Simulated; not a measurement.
# Ba2TeS (invented, CuAu-ordered zincblende type): doping and the phonons, part 2 of 3

Wanted: phonon shifts of Ba2TeS (invented, CuAu-ordered zincblende type) against carrier density. The cell was relaxed beforehand at this level; its volume lies 9.2 % under that of the starting entry.

DFT PBE, scalar-relativistic, plane waves, PAW.

So far: Starting point; Tight relaxation; Ground state, charge -0.4 e/cell. The relaxed cell has a = 5.251, c = 7.384 Å (conventional setting).

## 4. Phonons, charge -0.4 e/cell

The force constants come from the linear response of the density to a displacement.

Input file input.yaml:

```yaml
crystal:
  lattice:
    - [5.2513256343, 0.0, 0.0]
    - [0.0, 5.2513256343, 0.0]
    - [0.0, 0.0, 7.3844690971]
  atoms:
    - { symbol: S, position: [0.0, 0.0, 0.0] }
    - { symbol: Te, position: [0.5, 0.5, 0.5] }
    - { symbol: Ba, position: [0.0, 0.5, 0.2171703037] }
    - { symbol: Ba, position: [0.5, 0.0, 0.7828296963] }
total_charge: -0.4
kpoints:
  mp_grid: { grid: [6, 6, 4] }
hamiltonian:
  xc: pbe
scf:
  occupations: { method: fermi_dirac, width: 0.05 }
  n_extra_bands: 10
output:
  eigenvalues: true
phonons:
  method: dfpt
```

Launch:

```sh
$ dft run input.yaml --threads 4 --pin off --max-ram 8192MiB --backend cpu --events-out ev --progress --plain --runs-dir out
```

Numbers of over 12 decimals in the logs are rounded to 6 here.

Log:

```text
[...]
zone centre: on kpoints.mp_grid the ground state, and the responses unless they are solved on pairs of k-points, stand on 48 of the mesh's 144 k-points, reduced under 4 symmetry operations, with k and −k counted as one. Each operation leaves every solved displacement unchanged or reverses it
[...]
Crystal: 4 atoms, lattice volume = 203.637 Å³
Basis set: ecut = 420 eV, 3993 PW (Γ), exchange–correlation on 72×72×100 points (8 copies of the dense FFT grid, shifted against one another)
Bands: 32, of which v1, the nominal top of the filled ones, is band 21 counted from 1 (20 counted from 0)
Symmetry: 8 space group operations
k-points: 48 of 144 (irreducible under 4 space group operations, time reversal used)
[...]
SCF iter   1: F=—  HF=-19785.846488 eV  |F-HF|=—  |Δ(HF+E_count)|=         —  Δρ=1.15e-2  dr2=8.11e-1  ethr=1.77e-3  ⟨swp⟩=11.6  Hψ=9859  notcnv=0  defer=12
[...]
SCF iter  14: F=-19785.586912 eV  HF=-19785.586912 eV  |F-HF|=7.28e-12  |Δ(HF+E_count)|=  5.09e-11  Δρ=3.27e-8  dr2=2.69e-12  ethr=1.00e-12  ⟨swp⟩=15.0  Hψ=8767  notcnv=0
SCF 1 converged in 14 iterations: F = -19785.586912 eV  dr2 = 2.69e-12
[...]
DFPT response loops at Γ: preconditioner auto → Kerker (q_TF=auto, 2.100 Å⁻¹) (partly filled bands, converged f_vac=0.105); β = 1.00, the filter's whole step (`scf.mixing.beta` (0.50) is not read by the response loops under this deck's `scf.mixing.preconditioner`; to damp them name `kerker` or `kerker_dos`, under which they read `scf.mixing.beta`, and type it under 1.00, their step now; both keys bind the ground state too); Broyden in place of MSR1
SCF converged after 14 iterations
Free energy (F): -19785.586912 eV
[...]
Internal energy: -19785.562185 eV  (E = F + TS)
E sigma→0 (E₀):  -19785.574549 eV
Entropy (-TS):   -0.024727 eV (-6.182 meV/atom)
Fermi energy:    5.960731 eV
[...]
--- Band table (eV; the first three rows and the last of 48) ---
  k-point 0: bands = [... 17 lower, 2.4442, 2.5833, 3.1704, 3.1704, 5.3864, 6.2095, 7.2294, 7.6334, ... 7 higher]
  k-point 1: bands = [... 17 lower, 2.4849, 2.4849, 3.1031, 3.1031, 5.8285, 6.3047, 7.4761, 7.5462, ... 7 higher]
  k-point 2: bands = [... 17 lower, 2.5356, 2.5356, 3.0265, 3.0265, 6.3479, 6.6733, 7.2126, 7.3190, ... 7 higher]
  k-point 47: bands = [... 17 lower, 2.6751, 2.6751, 2.9769, 3.1368, 5.9573, 6.2582, 6.9407, 6.9407, ... 7 higher]
--- Phonons (Γ-DFPT): 7 representative perturbations + reference, on 48 of 144 k-points (Σ response iterations 22) ---
  k mesh reduced under 4 symmetry operations, with k and −k counted as one. Each operation leaves every solved displacement unchanged or reverses it
  ASR residual: 1.121e-4 → 0.000e0 eV/Å²; symmetrization residual: 9.285e-6 eV/Å²
  ASR residual per site (eV/Å²): 1.12e-4 6.19e-5 3.95e-5 3.95e-5
  Γ frequencies (cm⁻¹): 0.00 0.00 0.00 42.26 42.26 99.40 102.70 106.15 106.15 167.95 167.95 177.43
  non-analytic LO–TO correction: not included (Born effective charges unavailable; polar crystals: no LO–TO splitting at Γ)
```

The job ended after 50 s (4 threads of Arm Neoverse V2, shared host; peak memory 1.5 GiB).

Numbers from this step:

```
point group : -42m
```

## 5. Ground state, charge -0.16 e/cell

input.yaml: that of step 4 with these lines changed.

```diff
@@ -10,3 +10,3 @@
     - { symbol: Ba, position: [0.5, 0.0, 0.7828296963] }
-total_charge: -0.4
+total_charge: -0.16
 kpoints:
@@ -19,4 +19,5 @@
 output:
+  forces: true
+  stress: true
   eigenvalues: true
-phonons:
-  method: dfpt
+  populations: true
```

Log:

```text
[...]
Crystal: 4 atoms, lattice volume = 203.637 Å³
Basis set: ecut = 420 eV, 3993 PW (Γ), exchange–correlation on 72×72×100 points (8 copies of the dense FFT grid, shifted against one another)
Bands: 32, of which v1, the nominal top of the filled ones, is band 21 counted from 1 (20 counted from 0)
Symmetry: 8 space group operations
[...]
k-point 2: bands = [... 17 lower, 2.5561, 2.5561, 3.1296, 3.1296, 6.4063, 6.7472, 7.3449, 7.4235, ... 7 higher]
  k-point 29: bands = [... 17 lower, 2.7871, 2.7871, 3.0390, 3.1854, 6.0119, 6.4075, 6.9866, 6.9866, ... 7 higher]
--- Löwdin populations: 4 sites ---
  site symbol       q [e]
     0      S      7.3547
     1     Te     17.2816
     2     Ba      8.4277
     3     Ba      8.4277
  spilling = 0.015852 (of n_electrons = 42.160000)
[key lines of the parts left out:]
SCF converged after 8 iterations
Free energy (F): -19787.010954 eV
Fermi energy:    5.894344 eV
P = ⅓ Tr σ = -0.2686 GPa (-2.686 kbar)
```

The job ended after 5.6 s (4 threads; peak memory 0.63 GiB; 21 s of CPU time).

## 6. Phonons, charge -0.16 e/cell

input.yaml: that of step 5 with these lines changed.

```diff
@@ -19,5 +19,4 @@
 output:
-  forces: true
-  stress: true
   eigenvalues: true
-  populations: true
+phonons:
+  method: dfpt
```

Log:

```text
[...]
Crystal: 4 atoms, lattice volume = 203.637 Å³
Basis set: ecut = 420 eV, 3993 PW (Γ), exchange–correlation on 72×72×100 points (8 copies of the dense FFT grid, shifted against one another)
Bands: 32, of which v1, the nominal top of the filled ones, is band 21 counted from 1 (20 counted from 0)
Symmetry: 8 space group operations
k-points: 48 of 144 (irreducible under 4 space group operations, time reversal used)
[...]
k-point 1: bands = [... 17 lower, 2.5122, 2.5122, 3.1997, 3.1997, 5.8852, 6.4448, 7.5398, 7.6217, ... 7 higher]
  k-point 2: bands = [... 17 lower, 2.5561, 2.5561, 3.1296, 3.1296, 6.4064, 6.7472, 7.3449, 7.4235, ... 7 higher]
  k-point 47: bands = [... 17 lower, 2.7871, 2.7871, 3.0391, 3.1854, 6.0119, 6.4075, 6.9867, 6.9867, ... 7 higher]
[...]
ASR residual: 8.300e-5 → 0.000e0 eV/Å²; symmetrization residual: 1.057e-5 eV/Å²
  ASR residual per site (eV/Å²): 8.30e-5 4.74e-5 2.61e-5 2.61e-5
[...]
[key lines of the parts left out:]
SCF converged after 12 iterations
Free energy (F): -19787.010954 eV
Fermi energy:    5.894336 eV
```

Elapsed: 49 s, on 4 threads; peak memory 1.5 GiB; 3.1 min of CPU time.

## 7. Ground state, charge -0.04 e/cell

input.yaml: that of step 6 with these lines changed.

```diff
@@ -10,3 +10,3 @@
     - { symbol: Ba, position: [0.5, 0.0, 0.7828296963] }
-total_charge: -0.16
+total_charge: -0.04
 kpoints:
@@ -19,4 +19,5 @@
 output:
+  forces: true
+  stress: true
   eigenvalues: true
-phonons:
-  method: dfpt
+  populations: true
```

Log:

```text
[...]
Crystal: 4 atoms, lattice volume = 203.637 Å³
Basis set: ecut = 420 eV, 3993 PW (Γ), exchange–correlation on 72×72×100 points (8 copies of the dense FFT grid, shifted against one another)
Bands: 32, of which v1, the nominal top of the filled ones, is band 21 counted from 1 (20 counted from 0)
Symmetry: 8 space group operations
[...]
k-point 2: bands = [... 17 lower, 2.5701, 2.5701, 3.1844, 3.1844, 6.4403, 6.8282, 7.4206, 7.4851, ... 7 higher]
  k-point 29: bands = [... 17 lower, 2.8466, 2.8466, 3.0739, 3.2098, 6.0895, 6.4841, 7.0171, 7.0171, ... 7 higher]
--- Löwdin populations: 4 sites ---
  site symbol       q [e]
     0      S      7.3526
     1     Te     17.2722
     2     Ba      8.4074
     3     Ba      8.4074
  spilling = 0.014279 (of n_electrons = 42.040000)
[key lines of the parts left out:]
SCF converged after 7 iterations
Free energy (F): -19787.711613 eV
Fermi energy:    5.755743 eV
P = ⅓ Tr σ = -0.0617 GPa (-0.617 kbar)
```

Elapsed: 4.9 s, on 4 threads; peak memory 0.63 GiB.

## 8. Phonons, charge -0.04 e/cell

input.yaml: that of step 7 with these lines changed.

```diff
@@ -19,5 +19,4 @@
 output:
-  forces: true
-  stress: true
   eigenvalues: true
-  populations: true
+phonons:
+  method: dfpt
```

Log:

```text
[...]
Crystal: 4 atoms, lattice volume = 203.637 Å³
Basis set: ecut = 420 eV, 3993 PW (Γ), exchange–correlation on 72×72×100 points (8 copies of the dense FFT grid, shifted against one another)
Bands: 32, of which v1, the nominal top of the filled ones, is band 21 counted from 1 (20 counted from 0)
Symmetry: 8 space group operations
k-points: 48 of 144 (irreducible under 4 space group operations, time reversal used)
[...]
k-point 1: bands = [... 17 lower, 2.5290, 2.5290, 3.2519, 3.2519, 5.9546, 6.5173, 7.5775, 7.6758, ... 7 higher]
  k-point 2: bands = [... 17 lower, 2.5702, 2.5702, 3.1844, 3.1844, 6.4403, 6.8283, 7.4206, 7.4851, ... 7 higher]
  k-point 47: bands = [... 17 lower, 2.8466, 2.8466, 3.0739, 3.2098, 6.0897, 6.4841, 7.0171, 7.0171, ... 7 higher]
[...]
ASR residual: 7.831e-5 → 0.000e0 eV/Å²; symmetrization residual: 1.022e-5 eV/Å²
  ASR residual per site (eV/Å²): 7.83e-5 2.59e-5 1.75e-5 1.75e-5
[...]
[key lines of the parts left out:]
SCF converged after 10 iterations
Free energy (F): -19787.711613 eV
Fermi energy:    5.755862 eV
```

The job ended after 47 s (4 threads; peak memory 1.5 GiB).

## 9. Self-consistent run, charge 0 e/cell

input.yaml: that of step 8 with these lines changed.

```diff
@@ -10,3 +10,2 @@
     - { symbol: Ba, position: [0.5, 0.0, 0.7828296963] }
-total_charge: -0.04
 kpoints:
@@ -19,4 +18,5 @@
 output:
+  forces: true
+  stress: true
   eigenvalues: true
-phonons:
-  method: dfpt
+  populations: true
```

Log:

```text
[...]
Crystal: 4 atoms, lattice volume = 203.637 Å³
Basis set: ecut = 420 eV, 3993 PW (Γ), exchange–correlation on 72×72×100 points (8 copies of the dense FFT grid, shifted against one another)
Bands: 31, of which v1, the nominal top of the filled ones, is band 21 counted from 1 (20 counted from 0)
Symmetry: 8 space group operations
[...]
k-point 2: bands = [... 17 lower, 2.5755, 2.5755, 3.2042, 3.2042, 6.4538, 6.8672, 7.4486, 7.5092, ... 6 higher]
  k-point 29: bands = [... 17 lower, 2.8680, 2.8680, 3.0860, 3.2193, 6.1294, 6.5108, 7.0298, 7.0298, ... 6 higher]
--- Löwdin populations: 4 sites ---
  site symbol       q [e]
     0      S      7.3516
     1     Te     17.2691
     2     Ba      8.3968
     3     Ba      8.3968
  spilling = 0.013947 (of n_electrons = 42.000000)
[key lines of the parts left out:]
SCF converged after 7 iterations
Free energy (F): -19787.937956 eV
Fermi energy:    4.527081 eV
P = ⅓ Tr σ = -0.0012 GPa (-0.012 kbar)
```

Run time: 4.7 s. Hardware: 4 threads; peak memory 0.62 GiB.

At this level the gap is 2.25 eV on the k-mesh of the self-consistent run, which can miss the band edges.

## 10. Phonons, charge 0 e/cell

input.yaml: that of step 9 with these lines changed.

```diff
@@ -18,5 +18,4 @@
 output:
-  forces: true
-  stress: true
   eigenvalues: true
-  populations: true
+phonons:
+  method: dfpt
```

Log:

```text
[...]
Crystal: 4 atoms, lattice volume = 203.637 Å³
Basis set: ecut = 420 eV, 3993 PW (Γ), exchange–correlation on 72×72×100 points (8 copies of the dense FFT grid, shifted against one another)
Bands: 31, of which v1, the nominal top of the filled ones, is band 21 counted from 1 (20 counted from 0)
Symmetry: 8 space group operations
k-points: 48 of 144 (irreducible under 4 space group operations, time reversal used)
[...]
k-point 1: bands = [... 17 lower, 2.5353, 2.5353, 3.2708, 3.2708, 5.9890, 6.5431, 7.5923, 7.6987, ... 6 higher]
  k-point 2: bands = [... 17 lower, 2.5755, 2.5755, 3.2042, 3.2042, 6.4538, 6.8673, 7.4485, 7.5092, ... 6 higher]
  k-point 47: bands = [... 17 lower, 2.8679, 2.8679, 3.0861, 3.2192, 6.1295, 6.5108, 7.0298, 7.0298, ... 6 higher]
[...]
ASR residual: 1.182e-4 → 0.000e0 eV/Å²; symmetrization residual: 1.001e-5 eV/Å²
  ASR residual per site (eV/Å²): 1.01e-4 1.18e-4 1.16e-5 1.16e-5
[...]
[key lines of the parts left out:]
SCF converged after 10 iterations
Free energy (F): -19787.937956 eV
Fermi energy:    4.527074 eV
```

Run time: 43 s. Hardware: 4 threads; peak memory 1.4 GiB; 2.7 min of CPU time.

## 11. Ground state, charge 0.04 e/cell

input.yaml: that of step 10 with these lines changed.

```diff
@@ -10,2 +10,3 @@
     - { symbol: Ba, position: [0.5, 0.0, 0.7828296963] }
+total_charge: 0.04
 kpoints:
@@ -18,4 +19,5 @@
 output:
+  forces: true
+  stress: true
   eigenvalues: true
-phonons:
-  method: dfpt
+  populations: true
```

Log:

```text
[...]
Crystal: 4 atoms, lattice volume = 203.637 Å³
Basis set: ecut = 420 eV, 3993 PW (Γ), exchange–correlation on 72×72×100 points (8 copies of the dense FFT grid, shifted against one another)
Bands: 31, of which v1, the nominal top of the filled ones, is band 21 counted from 1 (20 counted from 0)
Symmetry: 8 space group operations
[...]
k-point 2: bands = [... 17 lower, 2.5914, 2.5914, 3.1770, 3.1770, 6.4608, 6.8815, 7.4564, 7.5158, ... 6 higher]
  k-point 29: bands = [... 17 lower, 2.8437, 2.8437, 3.1025, 3.1990, 6.1489, 6.5169, 7.0407, 7.0407, ... 6 higher]
--- Löwdin populations: 4 sites ---
  site symbol       q [e]
     0      S      7.3471
     1     Te     17.2452
     2     Ba      8.3941
     3     Ba      8.3941
  spilling = 0.013810 (of n_electrons = 41.960000)
[key lines of the parts left out:]
SCF converged after 7 iterations
Free energy (F): -19788.076405 eV
Fermi energy:    3.398696 eV
P = ⅓ Tr σ = 0.1022 GPa (1.022 kbar)
```

It took 5 s on 4 threads; peak memory 0.62 GiB.

## 12. Phonons, charge 0.04 e/cell

input.yaml: that of step 11 with these lines changed.

```diff
@@ -19,5 +19,4 @@
 output:
-  forces: true
-  stress: true
   eigenvalues: true
-  populations: true
+phonons:
+  method: dfpt
```

Log:

```text
[...]
Crystal: 4 atoms, lattice volume = 203.637 Å³
Basis set: ecut = 420 eV, 3993 PW (Γ), exchange–correlation on 72×72×100 points (8 copies of the dense FFT grid, shifted against one another)
Bands: 31, of which v1, the nominal top of the filled ones, is band 21 counted from 1 (20 counted from 0)
Symmetry: 8 space group operations
k-points: 48 of 144 (irreducible under 4 space group operations, time reversal used)
[...]
k-point 1: bands = [... 17 lower, 2.5482, 2.5482, 3.2463, 3.2463, 6.0050, 6.5488, 7.5996, 7.7056, ... 6 higher]
  k-point 2: bands = [... 17 lower, 2.5914, 2.5914, 3.1769, 3.1769, 6.4608, 6.8817, 7.4564, 7.5158, ... 6 higher]
  k-point 47: bands = [... 17 lower, 2.8437, 2.8437, 3.1026, 3.1989, 6.1491, 6.5169, 7.0407, 7.0407, ... 6 higher]
[...]
ASR residual: 1.081e-4 → 0.000e0 eV/Å²; symmetrization residual: 1.081e-5 eV/Å²
  ASR residual per site (eV/Å²): 1.06e-4 1.08e-4 1.49e-5 1.49e-5
[...]
[key lines of the parts left out:]
SCF converged after 10 iterations
Free energy (F): -19788.076405 eV
Fermi energy:    3.398676 eV
```

The job ended after 45 s (4 threads; peak memory 1.5 GiB).

## 13. Ground state, charge 0.16 e/cell

input.yaml: that of step 12 with these lines changed.

```diff
@@ -10,3 +10,3 @@
     - { symbol: Ba, position: [0.5, 0.0, 0.7828296963] }
-total_charge: 0.04
+total_charge: 0.16
 kpoints:
@@ -19,4 +19,5 @@
 output:
+  forces: true
+  stress: true
   eigenvalues: true
-phonons:
-  method: dfpt
+  populations: true
```

Log:

```text
[...]
Crystal: 4 atoms, lattice volume = 203.637 Å³
Basis set: ecut = 420 eV, 3993 PW (Γ), exchange–correlation on 72×72×100 points (8 copies of the dense FFT grid, shifted against one another)
Bands: 31, of which v1, the nominal top of the filled ones, is band 21 counted from 1 (20 counted from 0)
Symmetry: 8 space group operations
[...]
k-point 2: bands = [... 17 lower, 2.6213, 2.6213, 3.1081, 3.1081, 6.4828, 6.9225, 7.4810, 7.5355, ... 6 higher]
  k-point 29: bands = [... 17 lower, 2.7835, 2.7835, 3.1318, 3.1474, 6.2034, 6.5376, 7.0696, 7.0696, ... 6 higher]
--- Löwdin populations: 4 sites ---
  site symbol       q [e]
     0      S      7.3276
     1     Te     17.1788
     2     Ba      8.3862
     3     Ba      8.3862
  spilling = 0.013412 (of n_electrons = 41.840000)
[key lines of the parts left out:]
SCF converged after 7 iterations
Free energy (F): -19788.475216 eV
Fermi energy:    3.267397 eV
P = ⅓ Tr σ = 0.4058 GPa (4.058 kbar)
```

Wall time 5.1 s (4 threads); peak memory 0.63 GiB.

[end of part 2 of 3]

[Launcher and loader lines and one remark on files are left out of these logs.]

[Logs are printed without paths, hosts, clocks, repeated set-up lines and the standing remarks that a program may print on its own settings, such as how far it seeks lower states.]

[Hosts, paths, dates, database ids (printed as entryN), source tags and the programs' standing remarks are cut or masked in the printed files.]
